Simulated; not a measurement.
**How the smearing shapes the phonons of Pt-Pd stack of (111) layers**

Wanted: frequencies of Pt-Pd stack of (111) layers solved wavevector by wavevector at several smearings. The first relaxation steps of the session are not shown, so no cell shown is the starting entry, unless a step says so.

Calculated with an electronic-structure code; DFT PBEsol, scalar-relativistic, plane waves, PAW.

## Step 1: The cell after earlier relaxation steps

The cell holds 2 atoms: 1 Pt and 1 Pd. Cell: a = 2.655 Å, b = 2.655 Å, c = 28.292 Å, α = 90.0°, β = 90.0°, γ = 120.0°. Vacuum lies along c.

## Step 2: Relaxing tightly for phonons

Residual forces and stress shift phonon frequencies, so the cell is relaxed again, with tight thresholds and the mesh and smearing of this input. Earlier relaxation steps are not shown.

input.yaml

```yaml
crystal:
  lattice:
    - [2.6548687016, -2.7862e-06, 0.0]
    - [-1.3274319378, 2.2991851324, 0.0]
    - [0.0, 0.0, 28.2917840871]
  atoms:
    - { symbol: Pt, position: [0.0, 0.0, 0.1930237487] }
    - { symbol: Pd, position: [0.3333333333, 0.6666666667, 0.2751648236] }
  periodic: [true, true, false]
kpoints:
  mp_grid: { grid: [12, 12, 1] }
hamiltonian:
  xc: pbesol
scf:
  occupations: { method: methfessel_paxton, width: 0.2 }
output:
  forces: true
  stress: true
  eigenvalues: true
relax:
  adjacent_minimum: "off"
  f_tol: 0.001
  max_steps: 60
  cell: { stress_2d_tol: 0.002 }
```

Started as:

```
dft run input.yaml --threads 4 --pin off --max-ram 8192MiB --backend cpu --events-out ev --progress --plain --runs-dir out
```

Numbers of over 12 decimals in the logs are rounded to 6 here.

What it wrote:

```text
[the first part of the log is left out]
  E_xc         = -426.748710
  E_vxc        = -511.820101  (∫ρ·V_xc dr)
  E_paw        = -13001.922946  (= ΣΔE_a)
  E_vpaw       = -621.996218  (= ΣTr[D̂ρ^β])
  E_aug_tail   = 0.000384  (compensation charges beyond the density's cutoff)
  E_ewald      = 49374.884661
  E_core_change = 0.589505  (= ΣΔE_core)
  E_smearing   = -0.013496  (= −TS)
  E_closure    = 0.000000  (closes the sum)
  Σ components = -19289.205179   (vs F -19289.205179, Δ=0.00e0)
--- Forces (eV/Å), atoms counted from 1 ---
  atom   1  Pt    -0.00000000     0.00000000     0.00001004
  atom   2  Pd     0.00000000     0.00000000    -0.00001002
  max |Σ_I F_I| component: 2.07e-8 eV/Å
--- 2D stress c σ (N/m, compression-positive) ---
       -0.001758       0.000000       0.000000
        0.000000      -0.001758      -0.000000
        0.000000      -0.000000      -0.000000
  P = ½ c Tr σ = -0.0018 N/m
--- Band table (eV; the first three rows and the last of 19) ---
  k-point 0: bands = ["-103.5812", "-89.5176", "-57.6057", "-57.6057", "-57.5207", "-55.1068", "-55.1068", "-55.0982", "-13.8520", "-11.4366", "-9.0824", "-8.7484", "-8.7484", "-8.2517", "-8.2517", "-6.8052", "-6.3471", "-6.3471", "-5.4957", "-5.4957", "-4.6151", "-0.3476"]
  k-point 1: bands = ["-103.5784", "-89.5135", "-57.6455", "-57.6153", "-57.5153", "-55.1383", "-55.1144", "-55.0942", "-13.5593", "-11.2105", "-9.0645", "-8.8869", "-8.5306", "-8.3860", "-8.0873", "-7.1791", "-6.4203", "-6.3711", "-5.8584", "-5.5082", "-3.6872", "-0.1528"]
  k-point 2: bands = ["-103.5707", "-89.5026", "-57.7534", "-57.6414", "-57.5008", "-55.2241", "-55.1352", "-55.0833", "-12.7769", "-10.6676", "-9.3036", "-8.9837", "-8.5764", "-7.9133", "-7.7551", "-7.6272", "-6.9984", "-6.5859", "-5.5519", "-5.3664", "-2.3385", "0.4241"]
  k-point 18: bands = ["-103.5338", "-89.4500", "-58.0136", "-58.0120", "-57.4312", "-55.4317", "-55.4312", "-55.0312", "-9.9836", "-9.7011", "-9.3708", "-8.8015", "-8.6872", "-8.2157", "-8.2082", "-6.9998", "-6.0924", "-5.8833", "0.7462", "2.2665", "2.4179", "3.2616"]
--- Relaxed structure (4 steps of the walk, 4 accepted, 1 SCFs on fresh bases) ---
  F+E_penalty+E_count = -19289.20517889 eV   max|allowed force component| = 1.003e-5 eV/Å   (the final SCF, on the basis selected at the relaxed cell)
  cell:  # Å, volume = 172.6241 Å³
    - [2.654332, -2.785682964973988e-6, 0]
    - [-1.327164, 2.298720, 0]
    - [0, 0, 28.2917840871]
  atoms:
    - { symbol: Pt, position: [0, -3.701949167415034e-17, 0.192997] }
    - { symbol: Pd, position: [0.333333, 0.666667, 0.275191] }
```

It took 13 s on 4 threads of Arm Neoverse V2, shared host; peak memory 0.47 GiB; 47 s of CPU time.

Little changed from the start: no atom moved by 0.005 Å and no cell edge by 0.1 %.

This step gave:

| Quantity | Value |
| --- | --- |
| metallic on mesh | yes |
| gap on the k-mesh | 0 eV |

## Step 3: Wavevectors along a line: Fermi–Dirac smearing of 0.1 eV

The smearing blurs the Fermi surface that screens the phonons; a Fermi–Dirac width is an electronic temperature.

input.yaml

```yaml
crystal:
  lattice:
    - [2.6543320248, -2.7857e-06, 0.0]
    - [-1.3271635999, 2.2987203564, 0.0]
    - [0.0, 0.0, 28.2917840871]
  atoms:
    - { symbol: Pt, position: [0.0, 0.0, 0.1929972709] }
    - { symbol: Pd, position: [0.3333333333, 0.6666666667, 0.2751913014] }
  periodic: [true, true, false]
kpoints:
  mp_grid: { grid: [24, 24, 1] }
hamiltonian:
  xc: pbesol
scf:
  occupations: { method: fermi_dirac, width: 0.1 }
output:
  eigenvalues: true
phonons:
  method: dfpt
  qpoints:
    - [0, 0, 0]
    - [0.041666667, 0.0, 0.0]
    - [0.125, 0.0, 0.0]
    - [0.208333333, 0.0, 0.0]
    - [0.291666667, 0.0, 0.0]
    - [0.375, 0.0, 0.0]
    - [0.458333333, 0.0, 0.0]
```

What it wrote:

```text
The run solves and reports these wavevectors of phonons.qpoints, in the list's order, at another value: [0.041666667, 0.0, 0.0] as [0.041667, 0.0, 0.0], [0.208333333, 0.0, 0.0] as [0.208333, 0.0, 0.0], [0.291666667, 0.0, 0.0] as [0.291667, 0.0, 0.0], [0.458333333, 0.0, 0.0] as [0.458333, 0.0, 0.0].
[...]
Crystal: 2 atoms, lattice volume = 172.624 Å³
Basis set: ecut = 420 eV, 3461 PW (Γ), exchange–correlation on 36×36×384 points (8 copies of the dense FFT grid, shifted against one another)
Bands: 22, of which v1, the nominal top of the filled ones, is band 18 counted from 1 (17 counted from 0)
Symmetry: 6 space group operations
k-points: 61 of 576 (time reversal used)
[...]
SCF iter   1: F=—  HF=-19289.284491 eV  |F-HF|=—  |Δ(HF+E_count)|=         —  Δρ=3.06e-3  dr2=1.72e-1  ethr=1.77e-3  ⟨swp⟩=13.8  Hψ=11752  notcnv=0
[...]
SCF iter  13: F=-19289.277923 eV  HF=-19289.277923 eV  |F-HF|=0.00e0  |Δ(HF+E_count)|=  8.00e-11  Δρ=1.44e-8  dr2=1.08e-12  ethr=1.00e-12  ⟨swp⟩=9.6  Hψ=8236  notcnv=0
SCF 1 converged in 13 iterations: F = -19289.277923 eV  dr2 = 1.08e-12
[...]
NSCF: frozen V_eff on 61 k-points
WARN: eigensolver did not converge (k=0): 1 band(s) unlocked after 2 eigensolves, warm-restarted (20 sweeps on the last) at ethr=1.54e-12 eV (storage-precision floor; scheduled 1.00e-12 eV) (lowest unlocked band 21, counted from 0; max residual 4.74e-4 eV among the unlocked bands, 4.74e-4 eV over every band; other slots of this pass that fall short are told together in one closing line; warning suppressed until the next SCF loop or pass starts)
WARN: eigensolver did not converge in 39 slots of this pass, the one above among them; of largest residual over every band (k=45): 1 band(s) unlocked (lowest unlocked band 21, counted from 0; max residual 1.81e-3 eV among the unlocked bands, 1.81e-3 eV over every band); of lowest unlocked band (k=0): band 21
[...]
DFPT response loops at q = (0, 0, 0) (fractional): preconditioner auto → none (partly filled bands, converged f_vac=0.775); β = 0.50; Broyden in place of MSR1
[...]
SCF converged after 13 iterations
Free energy (F): -19289.277923 eV
[...]
Internal energy: -19289.162918 eV  (E = F + TS)
E sigma→0 (E₀):  -19289.220420 eV
Entropy (-TS):   -0.115004 eV (-57.502 meV/atom)
Fermi energy:    -5.537535 eV
[...]
--- Band table (eV; the first three rows and the last of 61) ---
  k-point 0: bands = [... 14 lower, -8.2710, -6.8383, -6.3855, -6.3855, -5.5676, -5.5676, -4.6446, -0.3358]
  k-point 1: bands = [... 14 lower, -8.2296, -6.9688, -6.4053, -6.2952, -5.8107, -5.5700, -4.3209, -0.2872]
  k-point 2: bands = [... 14 lower, -8.1071, -7.2246, -6.4610, -6.4058, -5.9104, -5.5780, -3.7262, -0.1420]
  k-point 60: bands = [... 14 lower, -8.2223, -7.0505, -6.1211, -5.9495, 0.6687, 2.2159, 2.3537, 3.2270]
--- Phonons (Γ-DFPT): 4 representative perturbations + reference (Σ response iterations 24) ---
  ASR residual: 3.608e-4 → 0.000e0 eV/Å²; symmetrization residual: 3.836e-5 eV/Å²
  ASR residual per site (eV/Å²): 3.61e-4 1.67e-4
  Γ frequencies (cm⁻¹): 0.00 0.00 0.00 47.45 47.45 159.68
  non-analytic LO–TO correction: not included (Born effective charges unavailable; polar crystals: no LO–TO splitting at Γ)
--- Phonons (arbitrary-q DFPT): 7 explicit q-points ---
  q = [0, 0, 0] (of the zone-centre solve; hermiticity 1.19e-5, symmetrization 1.62e-6): -0.00 -0.00 0.00 47.45 47.45 159.68
  q = [0.041667, 0, 0] (4 solved perturbations in 1752 linear systems a pass and spin channel, the states on 576 of 576 k-point pairs; hermiticity 9.14e-7, symmetrization 1.15e-9): 3.26 17.38 31.18 51.11 57.44 158.91
[...]
sum rule: each row above includes the acoustic sum rule's correction from the zone centre's row sums; it moved no ω² by more than (0.71 cm⁻¹)²
```

It took 21 min on 4 threads; peak memory 4 GiB; 82 min of CPU time.

Each wavevector solved by linear response. The frequency by |q| along the line:

```csv
|q| along the line (Å⁻¹),mode 1 (cm⁻¹),mode 2 (cm⁻¹),mode 3 (cm⁻¹),mode 4 (cm⁻¹),mode 5 (cm⁻¹),mode 6 (cm⁻¹)
0.000,0,0,0,47.5,47.5,160
0.114,3.26,17.4,31.2,51.1,57.4,159
0.342,15.2,49.8,72.3,86.2,103,157
0.569,27.4,76.6,96.2,117,144,166
0.797,40.6,98.6,120,120,172,196
1.025,50.0,116,117,139,190,222
1.253,55.5,114,125,149,200,235
```

## Step 4: Summary of results

| Item | Value |
| --- | --- |
| phonon run of the rows without a label of their own | PBEsol, k 24×24×1 |
| lowest branch at the last solved point, Fermi–Dirac 0.1 eV | 55.5 cm⁻¹ at \|q\| = 1.25 Å⁻¹ |

In words: Spin–orbit coupling, left out here, matters for Pt. The structure was built by hand as an ordered model, and its stability against other phases was not tested.

[Logs are printed without paths, hosts, clocks, repeated set-up lines and the standing remarks that a program may print on its own settings, such as how far it seeks lower states.]

[Hosts, paths, dates, database ids (printed as entryN), source tags and the programs' standing remarks are cut or masked in the printed files.]
